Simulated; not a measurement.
## Y on Al(100): change of the work function

Aim: the work function of Al(100) at several coverages of Y (hollow site), and the dipole that each adsorbate carries.

Method: plane-wave DFT, PBE, built-in PAW, in the first sound run; inputs show where later runs differ.

This is a report of a sequence of runs, with most program output left out.

## (1) Set-up

The cell holds 4 atoms: 4 Al. Cell: a = 2.864 Å, b = 2.864 Å, c = 24.075 Å, α = 90.0°, β = 90.0°, γ = 90.0°. Vacuum lies along c.

## (2) The clean slab

The bare slab comes first, as the zero from which every change is counted. The two lowest layers are held at bulk places and the upper ones relax. The dipole correction removes the false field that a one-sided slab makes across the periodic vacuum, so each face gets a flat vacuum level of its own.

The input, input.yaml:

```yaml
crystal:
  lattice:
    - [2.8637824638, 0.0, 0.0]
    - [0.0, 2.8637824638, 0.0]
    - [0.0, 0.0, 24.075]
  atoms:
    - { symbol: Al, position: [0.5, 0.5, 0.3738317757] }
    - { symbol: Al, position: [0.0, 0.0, 0.4579439252] }
    - { symbol: Al, position: [0.5, 0.5, 0.5420560748] }
    - { symbol: Al, position: [0.0, 0.0, 0.6261682243] }
kpoints:
  mp_grid: { grid: [10, 10, 1] }
hamiltonian:
  xc: pbe
scf:
  occupations: { method: fermi_dirac, width: 0.1 }
  convergence: { dr2_threshold: 1.0e-08 }
efield:
  axis: 3
  dipole_correction: true
  ramp_position: 0.97
  ramp_width: 0.06
relax:
  f_tol: 0.02
  max_steps: 60
  constraints: [{ sites: [0, 1] }]
output:
  write_potential: true
  write_density: true
  volumetric_format: npy
```

Run with:

```
> dft run input.yaml --threads 4 --pin off --max-ram 6144MiB --backend cpu --events-out ev --progress --plain --runs-dir out
```

Wall time 3 s (4 threads of AMD EPYC 7R43, shared host); peak memory 0.44 GiB.

The steps of the relaxation:

```tsv
step	energy less that of the first step (eV)	largest force component (eV/Å)
1	0.0000	0.1720
2	-0.0144	0.0623
3	-0.0170	0.0152
```

The run keeps the 8 symmetry operations that it works with, so distortions that break them were not tested.

The atoms that moved most (Å):

```tsv
atom	dx	dy	dz	length
Al4	0.000	0.000	0.131	0.131
Al3	0.000	0.000	0.080	0.080
```

Final coordinates:

```xyz
4
Lattice="2.8638 0.0000 0.0000 0.0000 2.8638 0.0000 0.0000 0.0000 24.0750" Properties=species:S:1:pos:R:3
Al    1.4319    1.4319    9.0000
Al    0.0000    0.0000   11.0250
Al    1.4319    1.4319   13.1299
Al    0.0000    0.0000   15.2060
```

Numbers from this step:

* energy at zero smearing: -2149.0063 eV
* work function, upper face: 4.315 eV
* dipole along the normal: 7.08e-4 e·Å

Running mean over 2.025 Å of the planar mean; the ramp of the sawtooth is left out. Table of electron's electrostatic potential energy less the Fermi level by z:

```tsv
z (Å)	electron's electrostatic potential energy less the Fermi level (eV)
3.0	4.33
3.5	4.33
4.0	4.33
4.5	4.33
5.0	4.33
5.5	4.31
6.0	4.27
6.5	4.10
7.0	3.54
7.5	1.92
8.0	-0.456
8.5	-2.75
9.0	-4.11
9.5	-4.47
10.0	-4.56
10.5	-4.61
11.0	-4.57
11.5	-4.38
12.0	-4.31
12.5	-4.32
13.0	-4.47
13.5	-4.44
14.0	-4.35
14.5	-4.29
15.0	-4.21
15.5	-3.45
16.0	-1.43
16.5	0.971
17.0	3.03
17.5	3.93
18.0	4.21
18.5	4.29
19.0	4.31
19.5	4.31
20.0	4.31
20.5	4.32
21.0	4.32
```

The relaxation took 3 steps and lowered the energy by 0.017 eV; the largest force on the free atoms ends at 0.015 eV/Å.

The work function of the upper face is 4.32 eV.

## (3) The covered slab, k-mesh 4×4×1, coverage 0.111 ML

System of this step: YAl36 (Y/Al(100)). The cell holds 37 atoms: 36 Al and 1 Y. Cell: a = 8.591 Å, b = 8.591 Å, c = 26.768 Å, α = 90.0°, β = 90.0°, γ = 90.0°. Vacuum lies along c.

The clean slab as it ended is repeated in the plane and the adsorbate is set on one face; the cell's size fixes the coverage, and the k-mesh shrinks with it to keep the sampling density about even. Adsorbate and upper layers relax, since the dipole depends on the height.

The input, input.yaml:

```yaml
crystal:
  lattice:
    - [8.5913473914, 0.0, 0.0]
    - [0.0, 8.5913473914, 0.0]
    - [0.0, 0.0, 26.7678114554]
  atoms:
    - { symbol: Al, position: [0.1666666667, 0.1666666667, 0.3362247233] }
    - { symbol: Al, position: [0.0, 0.0, 0.411875286] }
    - { symbol: Al, position: [0.1666666667, 0.1666666667, 0.4905099232] }
    - { symbol: Al, position: [0.0, 0.0, 0.5680704416] }
    - { symbol: Al, position: [0.1666666667, 0.5, 0.3362247233] }
    - { symbol: Al, position: [0.0, 0.3333333333, 0.411875286] }
    - { symbol: Al, position: [0.1666666667, 0.5, 0.4905099232] }
    - { symbol: Al, position: [0.0, 0.3333333333, 0.5680704416] }
[... 24 atom lines left out ...]
    - { symbol: Al, position: [0.8333333333, 0.8333333333, 0.3362247233] }
    - { symbol: Al, position: [0.6666666667, 0.6666666667, 0.411875286] }
    - { symbol: Al, position: [0.8333333333, 0.8333333333, 0.4905099232] }
    - { symbol: Al, position: [0.6666666667, 0.6666666667, 0.5680704416] }
    - { symbol: "Y", position: [0.1666666667, 0.1666666667, 0.6637752767] }
kpoints:
  mp_grid: { grid: [4, 4, 1] }
hamiltonian:
  xc: pbe
scf:
  occupations: { method: fermi_dirac, width: 0.1 }
  convergence: { dr2_threshold: 1.0e-08 }
efield:
  axis: 3
  dipole_correction: true
  ramp_position: 0.97
  ramp_width: 0.06
relax:
  f_tol: 0.02
  max_steps: 60
  constraints:
    - { sites: [0, 1, 4, 5, 8, 9, 12, 13, 16, 17, 20, 21, 24, 25, 28, 29, 32, 33] }
output:
  bader: true
  write_potential: true
  write_density: true
  volumetric_format: npy
```

Wall time 5.4 min (4 threads); peak memory 3.8 GiB.

The steps of the relaxation:

```tsv
step	energy less that of the first step (eV)	largest force component (eV/Å)
1	0.0000	1.8655
2	-0.3446	1.3505
3	-0.5340	0.4176
4	-0.6506	0.0520
5	-0.6684	0.0668
6	-0.6693	0.0085
```

The run keeps the 8 symmetry operations that it works with, so distortions that break them were not tested.

The atoms that moved most (Å):

```tsv
atom	dx	dy	dz	length
Y37	0.000	0.000	-0.680	0.680
Al4	-0.069	-0.069	-0.140	0.170
Al16	0.069	-0.069	-0.140	0.170
Al8	-0.069	0.069	-0.140	0.170
Al20	0.069	0.069	-0.140	0.170
Al24	-0.005	0.000	-0.115	0.115
Al32	0.000	-0.005	-0.115	0.115
Al28	0.000	0.005	-0.115	0.115
```

Final coordinates:

```cif
data_structure
_symmetry_space_group_name_H-M 'P 1'
_symmetry_Int_Tables_number 1
_cell_length_a 8.5913
_cell_length_b 8.5913
_cell_length_c 26.7678
_cell_angle_alpha 90.000
_cell_angle_beta 90.000
_cell_angle_gamma 90.000
_cell_volume 1975.77
loop_
_atom_site_label
_atom_site_type_symbol
_atom_site_fract_x
_atom_site_fract_y
_atom_site_fract_z
_atom_site_occupancy
Al1 Al 0.16667 0.16667 0.33622 1
Al2 Al 0.00000 0.00000 0.41188 1
Al3 Al 0.16667 0.16667 0.48998 1
Al4 Al 0.99193 0.99193 0.56286 1
Al5 Al 0.16667 0.50000 0.33622 1
Al6 Al 0.00000 0.33333 0.41188 1
Al7 Al 0.16667 0.50089 0.48690 1
Al8 Al 0.99193 0.34140 0.56286 1
Al9 Al 0.16667 0.83333 0.33622 1
Al10 Al 0.00000 0.66667 0.41188 1
Al11 Al 0.16667 0.83244 0.48690 1
Al12 Al 0.00063 0.66667 0.56377 1
Al13 Al 0.50000 0.16667 0.33622 1
Al14 Al 0.33333 0.00000 0.41188 1
Al15 Al 0.50089 0.16667 0.48690 1
Al16 Al 0.34140 0.99193 0.56286 1
Al17 Al 0.50000 0.50000 0.33622 1
Al18 Al 0.33333 0.33333 0.41188 1
Al19 Al 0.50104 0.50104 0.48692 1
Al20 Al 0.34140 0.34140 0.56286 1
Al21 Al 0.50000 0.83333 0.33622 1
Al22 Al 0.33333 0.66667 0.41188 1
Al23 Al 0.50104 0.83230 0.48692 1
Al24 Al 0.33271 0.66667 0.56377 1
Al25 Al 0.83333 0.16667 0.33622 1
Al26 Al 0.66667 0.00000 0.41188 1
Al27 Al 0.83244 0.16667 0.48690 1
Al28 Al 0.66667 0.00063 0.56377 1
Al29 Al 0.83333 0.50000 0.33622 1
Al30 Al 0.66667 0.33333 0.41188 1
Al31 Al 0.83230 0.50104 0.48692 1
Al32 Al 0.66667 0.33271 0.56377 1
Al33 Al 0.83333 0.83333 0.33622 1
Al34 Al 0.66667 0.66667 0.41188 1
Al35 Al 0.83230 0.83230 0.48692 1
Al36 Al 0.66667 0.66667 0.56393 1
Y37 Y 0.16667 0.16667 0.63838 1
```

Numbers from this step:

```
energy at zero smearing        : -23189.4834 eV
work function, upper face      : 2.699 eV
work function, lower face      : 4.314 eV
dipole along the normal        : 0.6585 e·Å
step between the vacuum levels : -1.614 eV
```

Running mean over 2.025 Å of the planar mean; the ramp of the sawtooth is left out. The electron's electrostatic potential energy less the Fermi level by z:

z (Å), electron's electrostatic potential energy less the Fermi level (eV) and a bar from the least value:
```
      3.5       4.31 ##############################
      4.0       4.31 ##############################
      4.5       4.31 ##############################
      5.0       4.31 ##############################
      5.5       4.30 ##############################
      6.0       4.25 ##############################
      6.5       4.08 #############################
      7.0       3.52 ###########################
      7.5       1.90 ######################
      8.0      -0.49 ##############
      8.5      -2.80 ######
      9.0      -4.15 #
      9.5      -4.48 
     10.0      -4.54 
     10.5      -4.56 
     11.0      -4.56 
     11.5      -4.56 
     12.0      -4.57 
     12.5      -4.56 
     13.0      -4.54 
     13.5      -4.52 
     14.0      -4.50 
     14.5      -4.45 
     15.0      -4.27 #
     15.5      -3.38 ####
     16.0      -1.77 #########
     16.5      -0.13 ###############
     17.0       1.07 ###################
     17.5       1.49 ####################
     18.0       1.86 ######################
     18.5       2.29 #######################
     19.0       2.55 ########################
     19.5       2.64 ########################
     20.0       2.68 ########################
     20.5       2.69 #########################
     21.0       2.70 #########################
     21.5       2.70 #########################
     22.0       2.70 #########################
     22.5       2.70 #########################
     23.0       2.70 #########################
     23.5       2.70 #########################
```

The relaxation took 6 steps and lowered the energy by 0.67 eV; the largest force on the free atoms ends at 0.0085 eV/Å.

The covered face has 2.70 eV, -1.62 eV against the clean one; the bare back face has moved by -0.02 eV, a measure of how thin the slab is.

## (4) The covered slab, k-mesh 5×5×1, coverage 0.25 ML

System of this step: YAl16 (Y/Al(100)). The cell holds 17 atoms: 16 Al and 1 Y. Cell: a = 5.728 Å, b = 5.728 Å, c = 26.768 Å, α = 90.0°, β = 90.0°, γ = 90.0°. Vacuum lies along c.

Another coverage, to see how the dipoles act on each other as their distance changes.

The input, input.yaml:

```yaml
crystal:
  lattice:
    - [5.7275649276, 0.0, 0.0]
    - [0.0, 5.7275649276, 0.0]
    - [0.0, 0.0, 26.7678114554]
  atoms:
    - { symbol: Al, position: [0.25, 0.25, 0.3362247233] }
    - { symbol: Al, position: [0.0, 0.0, 0.411875286] }
    - { symbol: Al, position: [0.25, 0.25, 0.4905099232] }
    - { symbol: Al, position: [0.0, 0.0, 0.5680704416] }
    - { symbol: Al, position: [0.25, 0.75, 0.3362247233] }
    - { symbol: Al, position: [0.0, 0.5, 0.411875286] }
    - { symbol: Al, position: [0.25, 0.75, 0.4905099232] }
    - { symbol: Al, position: [0.0, 0.5, 0.5680704416] }
    - { symbol: Al, position: [0.75, 0.25, 0.3362247233] }
    - { symbol: Al, position: [0.5, 0.0, 0.411875286] }
    - { symbol: Al, position: [0.75, 0.25, 0.4905099232] }
    - { symbol: Al, position: [0.5, 0.0, 0.5680704416] }
    - { symbol: Al, position: [0.75, 0.75, 0.3362247233] }
    - { symbol: Al, position: [0.5, 0.5, 0.411875286] }
    - { symbol: Al, position: [0.75, 0.75, 0.4905099232] }
    - { symbol: Al, position: [0.5, 0.5, 0.5680704416] }
    - { symbol: "Y", position: [0.25, 0.25, 0.6637752767] }
kpoints:
  mp_grid: { grid: [5, 5, 1] }
hamiltonian:
  xc: pbe
scf:
  occupations: { method: fermi_dirac, width: 0.1 }
  convergence: { dr2_threshold: 1.0e-08 }
efield:
  axis: 3
  dipole_correction: true
  ramp_position: 0.97
  ramp_width: 0.06
relax:
  f_tol: 0.02
  max_steps: 60
  constraints: [{ sites: [0, 1, 4, 5, 8, 9, 12, 13] }]
output:
  bader: true
  dos: { projected: true, e_range: [-8, 4] }
  write_potential: true
  write_density: true
  volumetric_format: npy
  elf: true
```

Wall time 1.8 min (4 threads); peak memory 1.3 GiB; 6.8 min of CPU time.

The steps of the relaxation:

```tsv
step	energy less that of the first step (eV)	largest force component (eV/Å)
1	0.0000	1.7208
2	-0.3162	1.0277
3	-0.4235	0.0925
4	-0.4337	0.0354
5	-0.4355	0.0138
```

The run keeps the 8 symmetry operations that it works with, so distortions that break them were not tested.

The atoms that moved most (Å):

```tsv
atom	dx	dy	dz	length
Y17	0.000	0.000	-0.442	0.442
Al3	0.000	0.000	0.047	0.047
Al4	-0.024	-0.024	0.003	0.035
Al8	-0.024	0.024	0.003	0.035
Al12	0.024	-0.024	0.003	0.035
Al16	0.024	0.024	0.003	0.035
Al15	0.000	0.000	0.030	0.030
```

Final coordinates:

```
Al Y
1.0
     5.72756    0.00000    0.00000
     0.00000    5.72756    0.00000
     0.00000    0.00000   26.76781
Al Y
16 1
Direct
  0.25000 0.25000 0.33622
  0.00000 0.00000 0.41188
  0.25000 0.25000 0.49228
  0.99575 0.99575 0.56820
  0.25000 0.75000 0.33622
  0.00000 0.50000 0.41188
  0.25000 0.75000 0.49065
  0.99575 0.50425 0.56820
  0.75000 0.25000 0.33622
  0.50000 0.00000 0.41188
  0.75000 0.25000 0.49065
  0.50425 0.99575 0.56820
  0.75000 0.75000 0.33622
  0.50000 0.50000 0.41188
  0.75000 0.75000 0.49165
  0.50425 0.50425 0.56820
  0.25000 0.25000 0.64726
```

Numbers from this step:

```
energy at zero smearing        : -12444.2550 eV
work function, upper face      : 2.593 eV
work function, lower face      : 4.270 eV
dipole along the normal        : 0.3039 e·Å
step between the vacuum levels : -1.677 eV
```

The density of states has structure finer than the step of the table below, so its rows give means over 0.25 eV, whole bins alone (the curve runs from -8 to 1.98 eV). Peaks (eV: height): -2.770: 17.6, -0.960: 18.1, 0.240: 20.4, 1.020: 45.1, 1.200: 18.4, 1.290: 20.2, 1.800: 27.6.

The density of states by energy, zero at the Fermi level; means over each step:

```tsv
energy (eV)	density of states (states/eV a cell)
-7.75	2.34
-7.50	4.94
-7.25	2.18
-7.00	2.71
-6.75	3.76
-6.50	4.22
-6.25	4.12
-6.00	6.71
-5.75	5.29
-5.50	3.86
-5.25	1.93
-5.00	2.61
-4.75	6.81
-4.50	5.68
-4.25	5.33
-4.00	7.38
-3.75	6.10
-3.50	4.75
-3.25	5.17
-3.00	6.26
-2.75	7.77
-2.50	4.11
-2.25	8.12
-2.00	7.58
-1.75	9.91
-1.50	7.64
-1.25	6.21
-1.00	7.30
-0.75	8.17
-0.50	11.4
-0.25	8.60
0.00	6.03
0.25	12.6
0.50	12.0
0.75	11.1
1.00	12.1
1.25	14.7
1.50	8.07
1.75	11.2
```

Projected DOS per atom over height of the atomic layer and energy from the Fermi level. Layers: Al4 Al4 Al4 Al4 Y from below.

Ten even steps from '_' (0.03 states/eV) to '@' (4.30 states/eV), each cell a mean:
```
________==
..______@@
________@@
........##
________==
..____..::
________..
________..
..........
..____..__
..____..__
__________
__________
__________
__________
__________
__________
__________
__________
__________
__________
__________
```
Columns: height of the atomic layer (Å) from 9 to 17.3; rows upwards: energy from the Fermi level (eV) from -7.96 to 1.95.

Valence density in the ca plane at fractional y = 0.250, with atoms of Al and Y within 0.2 Å of it. It is the smooth field of the valence electrons, not physical close to the nuclei.

Ten steps, logarithmic in the rise over the least value, from '0' (0.0 e/Å³) to '9' (3.5 e/Å³), each cell a mean:
```
33444334333344443333333221110000000000000000
33344333333443344333322211000000000000000000
33233333333432234332222110000000000000000000
32223333333332233332221110000000000000000000
33233333333432234332222110000000000000000000
33344333333443344333332211000000000000000000
33444334333344443333333221110000000000000000
33444344433334443334433333221000000000000000
34444333333344443333334466642100000000000000
33334333333433334333334789863100000000000000
32223333333332233333335899984210000000000000
32223333333332233333335899984210000000000000
33334333333433334333334789863100000000000000
34444333333344443333334456542100000000000000
33444344433334443334433333211000000000000000
```
Columns run along c (16.0 Å, from fractional 0.31 to 0.91 of the cell), rows up along a (5.7 Å). Atoms in or near the plane, at fractional coordinates: Al at (0.34, 0.25), Al at (0.49, 0.25), Al at (0.34, 0.75), Al at (0.49, 0.75), Y at (0.65, 0.25).

ELF in the ca plane at fractional y = 0.250, with atoms of Al and Y within 0.2 Å of it. It is the smooth field of the valence electrons, not physical close to the nuclei.

Values, 8 rows by 16 columns, each cell a mean:
```
0.73 0.61 0.55 0.52 0.58 0.60 0.50 0.54 0.35 0.08 0.13 0.21 0.13 0.04 0.01 0.00
0.38 0.29 0.34 0.37 0.29 0.25 0.39 0.23 0.17 0.10 0.11 0.10 0.05 0.02 0.00 0.00
0.44 0.37 0.39 0.40 0.36 0.33 0.42 0.29 0.22 0.11 0.12 0.12 0.06 0.02 0.00 0.00
0.76 0.63 0.60 0.55 0.60 0.63 0.53 0.61 0.36 0.07 0.12 0.25 0.17 0.05 0.01 0.00
0.74 0.61 0.56 0.51 0.59 0.60 0.52 0.55 0.31 0.46 0.13 0.30 0.32 0.11 0.02 0.00
0.38 0.28 0.35 0.34 0.31 0.22 0.40 0.23 0.57 0.74 0.29 0.26 0.39 0.16 0.03 0.00
0.46 0.36 0.40 0.38 0.38 0.30 0.43 0.30 0.52 0.77 0.25 0.27 0.38 0.15 0.02 0.00
0.76 0.63 0.60 0.54 0.60 0.63 0.54 0.62 0.28 0.26 0.11 0.30 0.28 0.10 0.01 0.00
```
Columns run along c (16.0 Å, from fractional 0.31 to 0.91 of the cell), rows up along a (5.7 Å). Atoms in or near the plane, at fractional coordinates: Al at (0.34, 0.25), Al at (0.49, 0.25), Al at (0.34, 0.75), Al at (0.49, 0.75), Y at (0.65, 0.25).

Electrostatic potential energy in the ca plane at fractional y = 0.250, with atoms of Al and Y within 0.2 Å of it. With pseudopotentials it is smooth inside the atoms' cores, unlike the true potential.

Ten even steps from '0' (-20 eV) to '9' (4 eV), each cell a mean:
```
87678888888876788888899998889999999999999999
52125888888632247899999999999999999999999999
22322789998413315899999999999999999999999999
14641689997326514899999999999999999999999999
22322789998413315899999999999999999999999999
53235888888742247899999999999999999999999999
87678888888876778888899998889999999999999999
88788888889887789988899876678899999999999999
75457888888864468888887521257889999999999999
31113789998621126899985100015789999999999999
13531689998415514899983000004789999999999999
13531689998415514899983000004789999999999999
31113789998621126899985100015789999999999999
75457888888864468888887521257889999999999999
88788888889988889988899876678899999999999999
```
Columns run along c (16.0 Å, from fractional 0.31 to 0.91 of the cell; values clipped at the 3rd and 97th percentile), rows up along a (5.7 Å). Atoms in or near the plane, at fractional coordinates: Al at (0.34, 0.25), Al at (0.49, 0.25), Al at (0.34, 0.75), Al at (0.49, 0.75), Y at (0.65, 0.25).

The relaxation took 5 steps and lowered the energy by 0.44 eV; the largest force on the free atoms ends at 0.014 eV/Å.

By hand: a sheet of dipoles makes a step −p/(ε₀A) in the electron's potential. With e/ε₀ = 180.95 V·Å, p = 0.3039 e·Å and A = 32.80 Å², that is −180.95 × (0.3039) / 32.80 = -1.677 eV, and the two vacuum levels of the run differ by -1.677 eV.

The covered face has 2.59 eV, -1.72 eV against the clean one; the bare back face has moved by -0.06 eV, a measure of how thin the slab is.

## (5) Adsorbate added, k-mesh 5×5×1, coverage 0.5 ML

System of this step: YAl8 (Y/Al(100)). The cell holds 18 atoms: 16 Al and 2 Y. Its edges and angles: a = 5.728 Å, b = 5.728 Å, c = 26.768 Å, α = 90.0°, β = 90.0°, γ = 90.0°. Vacuum lies along c.

input.yaml: that of step 4 with these lines changed.

```diff
@@ -23,2 +23,3 @@
     - { symbol: "Y", position: [0.25, 0.25, 0.6637752767] }
+    - { symbol: "Y", position: [0.75, 0.75, 0.6637752767] }
 kpoints:
@@ -45,2 +46 @@
   volumetric_format: npy
-  elf: true
```

Wall time 95 s (4 threads); peak memory 1.4 GiB; 6.2 min of CPU time.

Step by step:

```tsv
step	energy less that of the first step (eV)	largest force component (eV/Å)
1	0.0000	1.0092
2	-0.2999	0.2255
3	-0.3134	0.0823
4	-0.3157	0.0134
```

Forces are held to the 16 operations that the run works with; a distortion that breaks them can't arise in this run.

The atoms that moved most (Å):

```tsv
atom	dx	dy	dz	length
Y18	0.000	0.000	-0.260	0.260
Y17	0.000	0.000	-0.260	0.260
Al3	0.000	0.000	0.033	0.033
Al15	0.000	0.000	0.033	0.033
Al11	0.000	0.000	0.026	0.026
Al7	0.000	0.000	0.026	0.026
Al12	0.000	0.000	0.015	0.015
Al16	0.000	0.000	0.015	0.015
```

The relaxed structure:

```
Al Y
1.0
     5.72756    0.00000    0.00000
     0.00000    5.72756    0.00000
     0.00000    0.00000   26.76781
Al Y
16 2
Direct
  0.25000 0.25000 0.33622
  0.00000 0.00000 0.41188
  0.25000 0.25000 0.49175
  0.00000 0.00000 0.56864
  0.25000 0.75000 0.33622
  0.00000 0.50000 0.41188
  0.25000 0.75000 0.49148
  0.00000 0.50000 0.56864
  0.75000 0.25000 0.33622
  0.50000 0.00000 0.41188
  0.75000 0.25000 0.49148
  0.50000 0.00000 0.56864
  0.75000 0.75000 0.33622
  0.50000 0.50000 0.41188
  0.75000 0.75000 0.49175
  0.50000 0.50000 0.56864
  0.25000 0.25000 0.65406
  0.75000 0.75000 0.65406
```

The relaxation took 4 steps and lowered the energy by 0.32 eV; the largest force on the free atoms ends at 0.013 eV/Å.

The covered face has 3.23 eV, -1.08 eV against the clean one; the bare back face has moved by -0.02 eV, a measure of how thin the slab is.

[end of part 1 of 2]

[Logs are printed without paths, hosts, clocks, repeated set-up lines and the standing remarks that a program may print on its own settings, such as how far it seeks lower states.]

[Hosts, paths, dates, database ids (printed as entryN), source tags and the programs' standing remarks are cut or masked in the printed files.]

[Maps of the electrostatic potential energy from the program leave out the sawtooth potential of an applied field or a dipole correction, so their vacuum need not be flat; planar profiles and work functions include it.]

[The density of states shown here was stored with 400 of the rows of the run's finer table, so its peaks can read low, often by over a quarter, or be missed, and its means over a window can be off by a tenth or more.]
